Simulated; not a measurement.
## What other settings do to the phonons of (BP)2(GaN)1 [001] superlattice, started as zinc blende

Which inputs matter for the phonons of (BP)2(GaN)1 [001] superlattice, started as zinc blende, and which break the run?

Main program and level: unnamed code; DFT LDA, scalar-relativistic, plane waves, PAW.

The structure was built from a prototype and need not be the compound's stable phase.

## 1. The structure

Symmetry: Imm2, No. 44, orthorhombic system. The conventional cell has a = 3.102 Å, b = 3.205 Å, c = 13.749 Å, α = 90.00°, β = 90.00°, γ = 90.00°. B has 2 N at 1.75 Å and 2 P at 1.95 Å nearest. Nearest to B lie 4 P at 1.93 Å. Nearest to Ga lie 2 N at 1.94 Å and 2 P at 2.26 Å. N has 2 B at 1.75 Å and 2 Ga at 1.94 Å nearest. Nearest to P lie 4 B at 1.93 to 1.95 Å. P has 2 B at 1.93 Å and 2 Ga at 2.26 Å nearest. Farther neighbours and most contacts between anions are not listed.

## 2. Modes at Γ

The cell comes from relaxations at this level that are not shown. The zone centre is the only wavevector solved here; it holds the modes that light can see, as far as symmetry allows. No field response is asked, since the mesh shows no gap.

File input.yaml:

```yaml
crystal:
  lattice:
    - [2.2664111837, 2.2664111837, 0.0]
    - [-2.1931281158, 2.1931281158, 0.0]
    - [2.2297696498, 0.036641534, 6.8744289541]
  atoms:
    - { symbol: B, position: [0.0063612515, -0.0063612515, -0.0127225029] }
    - { symbol: B, position: [0.3426650794, 0.6573349206, 0.3146698413] }
    - { symbol: Ga, position: [0.6449598039, 0.3550401961, 0.7100803921] }
    - { symbol: "N", position: [0.0655034774, 0.4344965226, 0.8689930452] }
    - { symbol: P, position: [0.4257869267, 0.0742130733, 0.1484261467] }
    - { symbol: P, position: [0.7647234611, 0.7352765389, 0.4705530779] }
kpoints:
  mp_grid: { grid: [12, 12, 12] }
hamiltonian:
  xc: lda
scf:
  occupations: { method: methfessel_paxton, width: 0.2 }
output:
  eigenvalues: true
phonons:
  method: dfpt
```

Launch:

```console
> dft run input.yaml --threads 8 --pin off --max-ram 14336MiB --backend cpu --events-out ev --progress --plain --runs-dir out
```

Numbers of over 12 decimals in the logs are rounded to 6 here.

The program printed:

```text
Warning: crystal.symmetry: narrowed to the stabiliser of the run's FFT grids — unitary ops 4 → 1. A phonons.method: dfpt run fills in the rows of the dynamical matrix that it does not solve by its symmetry operations, which is exact only for operations that map its FFT grids onto themselves: filled in by any other, the frequencies could depend on the order in which like atoms are typed, or, by more than the grids' own error, on where the crystal sits among the grids' points. Excluded: 3 operations. The run can therefore solve more perturbations, solve them on more k-points, or both, and cost more. [rest of the remark cut]
Engine: dft, aarch64-unknown-linux-gnu
Pseudopotentials: kind: paw
Pseudopotential: B, paw, valence charge 3, recommended cutoff 420 eV (normal), B.paw
Pseudopotential: Ga, paw, valence charge 13, recommended cutoff 420 eV (normal), Ga.paw
Pseudopotential: N, paw, valence charge 5, recommended cutoff 420 eV (normal), N.paw
Pseudopotential: P, paw, valence charge 5, recommended cutoff 420 eV (normal), P.paw
Functional definition: SPW92
  exchange = slater_x
  correlation = pw_c
Crystal: 6 atoms, lattice volume = 68.339 Å³
Basis set: ecut = 420 eV, 1331 PW (Γ), exchange–correlation on 48×48×100 points (8 copies of the dense FFT grid, shifted against one another)
Bands: 23, of which v1, the nominal top of the filled ones, is band 17 counted from 1 (16 counted from 0)
Symmetry: 4 space group operations
k-points: 868 of 1728 (irreducible under 1 space group operation, time reversal used)
Non-local potential: B, projectors of the file, l = 0: 2, l = 1: 2, l = 2: 1
Non-local potential: Ga, projectors of the file, l = 0: 2, l = 1: 2, l = 2: 3, l = 3: 1
Non-local potential: N, projectors of the file, l = 0: 2, l = 1: 2, l = 2: 1
Non-local potential: P, projectors of the file, l = 0: 2, l = 1: 2, l = 2: 2
PAW form: soft (Blöchl's): semilocal exchange-correlation on the pseudo side does not see the compensation charge
PAW frozen core: B, regenerated for the run's functional, and the local potential with it (the file was generated under x = pbe(κ = 0.804, μ = 0.219515), c = pbe(β = 0.066725))
PAW frozen core: Ga, regenerated for the run's functional, and the local potential with it (the file was generated under x = pbe(κ = 0.804, μ = 0.219515), c = pbe(β = 0.066725))
PAW frozen core: N, regenerated for the run's functional, and the local potential with it (the file was generated under x = pbe(κ = 0.804, μ = 0.219515), c = pbe(β = 0.066725))
PAW frozen core: P, regenerated for the run's functional, and the local potential with it (the file was generated under x = pbe(κ = 0.804, μ = 0.219515), c = pbe(β = 0.066725))
PAW one-centre angular grid: B, 110 points (default); XC on 64 Gauss nodes
PAW one-centre angular grid: Ga, 590 points (default); XC on 64 Gauss nodes
PAW one-centre angular grid: N, 110 points (default); XC on 64 Gauss nodes
PAW one-centre angular grid: P, 110 points (default); XC on 64 Gauss nodes
Initial density: superposition of atomic densities (neutral atoms: chi_scale 0, normalization atom), corrected by the library's trained network
Initial wavefunctions: pseudopotential atomic-orbital guess
Functional: x = slater, c = lda
SCF iter   1: F=—  HF=-5833.649959 eV  |F-HF|=—  |Δ(HF+E_count)|=         —  Δρ=9.25e-3  dr2=5.76e-2  ethr=1.77e-3  ⟨swp⟩=6.1  Hψ=104236  notcnv=0
preconditioner: auto → Kerker (q_TF=auto, 2.429 Å⁻¹)  [metal: Δε(μ)=0.010 eV  Ē_g=13.473 eV  σ=0.200 eV  W_gap=0.04  n_scr=16 (ndim 8)  ℏωp=26.2 eV  f_vac=0.000  D(μ)=0.76/eV (n_scr^D=2)]
SCF iter   2: F=—  HF=-5833.638205 eV  |F-HF|=—  |Δ(HF+E_count)|=   1.18e-2  S|Δr|=    0.00e0  Δρ=3.96e-3  dr2=9.64e-3  ethr=1.69e-4  ⟨swp⟩=1.3  Hψ=29100  notcnv=0
SCF iter   3: F=—  HF=-5833.635890 eV  |F-HF|=—  |Δ(HF+E_count)|=   2.31e-3  S|Δr|=    0.00e0  Δρ=1.54e-3  dr2=1.72e-3  ethr=2.83e-5  ⟨swp⟩=1.5  Hψ=21417  notcnv=0
SCF iter   4: F=—  HF=-5833.635416 eV  |F-HF|=—  |Δ(HF+E_count)|=   4.75e-4  S|Δr|=    0.00e0  Δρ=3.50e-4  dr2=1.31e-4  ethr=5.05e-6  ⟨swp⟩=2.8  Hψ=34161  notcnv=0
SCF iter   5: F=—  HF=-5833.635394 eV  |F-HF|=—  |Δ(HF+E_count)|=   2.17e-5  S|Δr|=    0.00e0  Δρ=1.51e-4  dr2=2.06e-5  ethr=3.85e-7  ⟨swp⟩=2.2  Hψ=33124  notcnv=0
SCF iter   6: F=—  HF=-5833.635385 eV  |F-HF|=—  |Δ(HF+E_count)|=   8.77e-6  S|Δr|=    0.00e0  Δρ=6.52e-5  dr2=3.87e-6  ethr=6.06e-8  ⟨swp⟩=2.5  Hψ=32765  notcnv=0
SCF iter   7: F=—  HF=-5833.635384 eV  |F-HF|=—  |Δ(HF+E_count)|=   8.60e-7  S|Δr|=    0.00e0  Δρ=2.18e-5  dr2=6.29e-7  ethr=1.14e-8  ⟨swp⟩=2.2  Hψ=33394  notcnv=0
SCF iter   8: F=—  HF=-5833.635384 eV  |F-HF|=—  |Δ(HF+E_count)|=   4.51e-7  S|Δr|=    0.00e0  Δρ=5.56e-6  dr2=6.73e-8  ethr=1.85e-9  ⟨swp⟩=2.1  Hψ=30692  notcnv=0
SCF iter   9: F=—  HF=-5833.635384 eV  |F-HF|=—  |Δ(HF+E_count)|=   8.24e-9  S|Δr|=    0.00e0  Δρ=1.59e-6  dr2=5.87e-9  ethr=1.98e-10  ⟨swp⟩=2.2  Hψ=32892  notcnv=0
SCF iter  10: F=—  HF=-5833.635384 eV  |F-HF|=—  |Δ(HF+E_count)|=   1.15e-9  S|Δr|=    0.00e0  Δρ=5.51e-7  dr2=2.75e-10  ethr=1.73e-11  ⟨swp⟩=2.5  Hψ=33031  notcnv=0
SCF iter  11: F=—  HF=-5833.635384 eV  |F-HF|=—  |Δ(HF+E_count)|=  2.18e-11  S|Δr|=    0.00e0  Δρ=1.85e-7  dr2=3.37e-11  ethr=1.00e-12  ⟨swp⟩=2.5  Hψ=33957  notcnv=0
SCF iter  12: F=-5833.635384 eV  HF=-5833.635384 eV  |F-HF|=4.55e-12  |Δ(HF+E_count)|=  4.55e-12  S|Δr|=    0.00e0  Δρ=7.43e-8  dr2=4.14e-12  ethr=1.00e-12  ⟨swp⟩=11.1  Hψ=115887  notcnv=0
SCF 1 converged in 12 iterations: F = -5833.635384 eV  dr2 = 4.14e-12
  greatest PAW one-centre occupation: 0.995 electrons in one spin orbital (limit 2), on the Ga atom at site 2 (counted from 0), in its partial waves of l = 2
DFPT response loops at Γ: preconditioner auto → Kerker (q_TF=auto, 2.429 Å⁻¹) (partly filled bands, converged f_vac=0.000); β = 1.00, the filter's whole step (`scf.mixing.beta` (0.50) is not read by the response loops under this deck's `scf.mixing.preconditioner`; to damp them name `kerker` or `kerker_dos`, under which they read `scf.mixing.beta`, and type it under 1.00, their step now; both keys bind the ground state too); Broyden in place of MSR1
SCF converged after 12 iterations
Stability not checked: this state was not tested for a lower state beside it, because cold or Methfessel-Paxton smearing, or corrected tetrahedra, fill the levels in a way that the test cannot read (fill_not_monotonic; see scf.lower_state_search)
Free energy (F): -5833.635384 eV
Harris-Foulkes:  -5833.635384 eV  (|F-HF|=4.55e-12)
Internal energy: -5833.634382 eV  (E = F + TS)
E sigma→0 (E₀):  -5833.635134 eV
Entropy (-TS):   -0.001002 eV (-0.167 meV/atom)
Fermi energy:    11.220512 eV
--- Per-component energies (eV) ---
  E_band       = 23.693409
  E_kinetic    = 491.764380
  E_local      = -2656.993546  (includes V_loc(G=0)·N_el)
  E_nonlocal   = 569.707905
  E_hartree    = 1207.091883
  E_xc         = -317.717010
  E_vxc        = -336.540717  (∫ρ·V_xc dr)
  E_paw        = -3257.211570  (= ΣΔE_a)
  E_vpaw       = -458.428325  (= ΣTr[D̂ρ^β])
  E_aug_tail   = -0.000036  (compensation charges beyond the density's cutoff)
  E_ewald      = -1872.411283
  E_core_change = 2.134896  (= ΣΔE_core)
  E_smearing   = -0.001002  (= −TS)
  E_closure    = -0.000000  (closes the sum)
  Σ components = -5833.635384   (vs F -5833.635384, Δ=0.00e0)
--- Band table (eV; the first three rows and the last of 868) ---
  k-point 0: bands = [... 13 lower, 7.3200, 9.1074, 9.6866, 10.5437, 11.4462, 12.0601, 12.7135, 13.9804, ... 2 higher]
  k-point 1: bands = [... 13 lower, 7.3316, 9.0243, 9.6453, 10.5624, 11.4078, 12.0625, 12.7007, 14.0039, ... 2 higher]
  k-point 2: bands = [... 13 lower, 7.3637, 8.7989, 9.5323, 10.6030, 11.3069, 12.0737, 12.6629, 14.0409, ... 2 higher]
  k-point 867: bands = [... 13 lower, 4.7035, 4.8609, 5.8371, 5.9516, 11.3564, 11.7355, 13.4446, 13.6232, ... 2 higher]
--- Phonons (Γ-DFPT): 18 representative perturbations + reference, on 868 of 1728 k-points (Σ response iterations 59) ---
  ASR residual: 1.051e-4 → 0.000e0 eV/Å²; symmetrization residual: 1.881e-6 eV/Å²
  The last average, over the group as it would stand without the narrowing to the FFT grids, took up to 6.464e-6 eV/Å² of the zone centre's force constants
  ASR residual per site (eV/Å²): 8.59e-6 1.46e-5 2.84e-5 1.05e-4 1.28e-5 1.94e-5
  Γ frequencies (cm⁻¹): -117.78 0.00 0.00 0.00 159.28 181.50 273.11 314.58 332.33 372.35 442.43 583.78 597.77 760.05 767.45 795.38 807.67 823.41
  non-analytic LO–TO correction: not included (Born effective charges unavailable; polar crystals: no LO–TO splitting at Γ)
```

It took 4.4 min on 8 threads of Arm Neoverse V2, shared host; peak memory 5 GiB.

The column dr2 measures how far the density is from self-consistency, as an energy; F and HF (Harris–Foulkes) agree once it is small.

Numbers from this step:

```
volume per atom                                         : 11.39 Å³
gap on the k-mesh                                       : 0 eV
sum-rule residual before enforcement                    : 1.05e-4 eV/Å²
point group                                             : mm2
highest optical mode at the zone centre (no LO-TO term) : 823.4 cm⁻¹
lowest optical zone-centre mode                         : -117.8 cm⁻¹
```

Patterns of degenerate modes are one choice out of their space. Modes at Γ, with each element's share of the kinetic energy (negative means imaginary):

```
mode  frequency (cm⁻¹)  symmetry  B %  Ga %  N %  P %
   1            -117.8        B1   63     1   35    1
   2               0.0  acoustic   13    42    8   37
   3               0.0  acoustic   13    42    8   37
   4               0.0  acoustic   13    42    8   37
   5             159.3        B1   11    32   18   39
   6             181.5        B2   12    44    2   41
   7             273.1        B2   20     5    0   75
   8             314.6        A1    9    53    0   38
   9             332.3        B1   24    10   20   45
  10             372.4        B1   15    15   18   52
  11             442.4        A1   12     0   11   76
  12             583.8        A1   10     5   58   27
  13             597.8        B2    6     9   78    7
  14             760.0        B1   73     0    0   27
  15             767.5        B2   75     0    4   20
  16             795.4        A1   82     0    0   18
  17             807.7        A1   73     0   23    4
  18             823.4        B2   74     0    7   19
```

Displacements in mode 1 (-117.8 cm⁻¹), the largest set to 1:
```
B1   1.00 -1.00  0.00
B2   0.07 -0.07  0.00
Ga3 -0.06  0.06  0.00
N4  -0.66  0.66  0.00
P5   0.07 -0.07  0.00
P6  -0.01  0.01  0.00
```

Displacements in mode 17 (807.7 cm⁻¹), the largest set to 1:
```
B1   0.00  0.00  1.00
B2   0.00  0.00 -0.13
Ga3  0.00  0.00  0.00
N4   0.00  0.00 -0.50
P5   0.00  0.00 -0.14
P6   0.00  0.00  0.06
```

Before it was imposed, the acoustic sum rule was missed by 1.1e-4 eV/Å². Small misses are needed for a sound result but don't prove that mesh and cutoff are converged. The lowest optical mode is imaginary, 117.8i cm⁻¹, so the energy falls along it.

## 3. Test: Anderson mixing at beta 1.5

The change under test: Anderson mixing at beta 1.5. Strong mixing can keep the SCF from settling. Against the base run the input also has a cap on SCF iterations.

input.yaml, as its differences from that of step 2:

```diff
@@ -18,2 +18,4 @@
   occupations: { method: methfessel_paxton, width: 0.2 }
+  max_iter: 100
+  mixing: { algorithm: anderson, beta: 1.5, ndim: 1, preconditioner: none }
 output:
```

The program printed:

```text
Error: invalid value for `scf.mixing.beta`: must be finite and in (0, 1]; got 1.5
```

Wall time 0.02 s (8 threads); peak memory 0.03 GiB.

The program refused the input before any cycle.

The program's message: “Error: invalid value for `scf.mixing.beta`: must be finite and in (0, 1]; got 1.5”

The fault put into the input: mixing far too strong.

[end of part 1 of 2]

[Logs are printed without paths, hosts, clocks, repeated set-up lines and the standing remarks that a program may print on its own settings, such as how far it seeks lower states.]

[Hosts, paths, dates, database ids (printed as entryN), source tags and the programs' standing remarks are cut or masked in the printed files.]
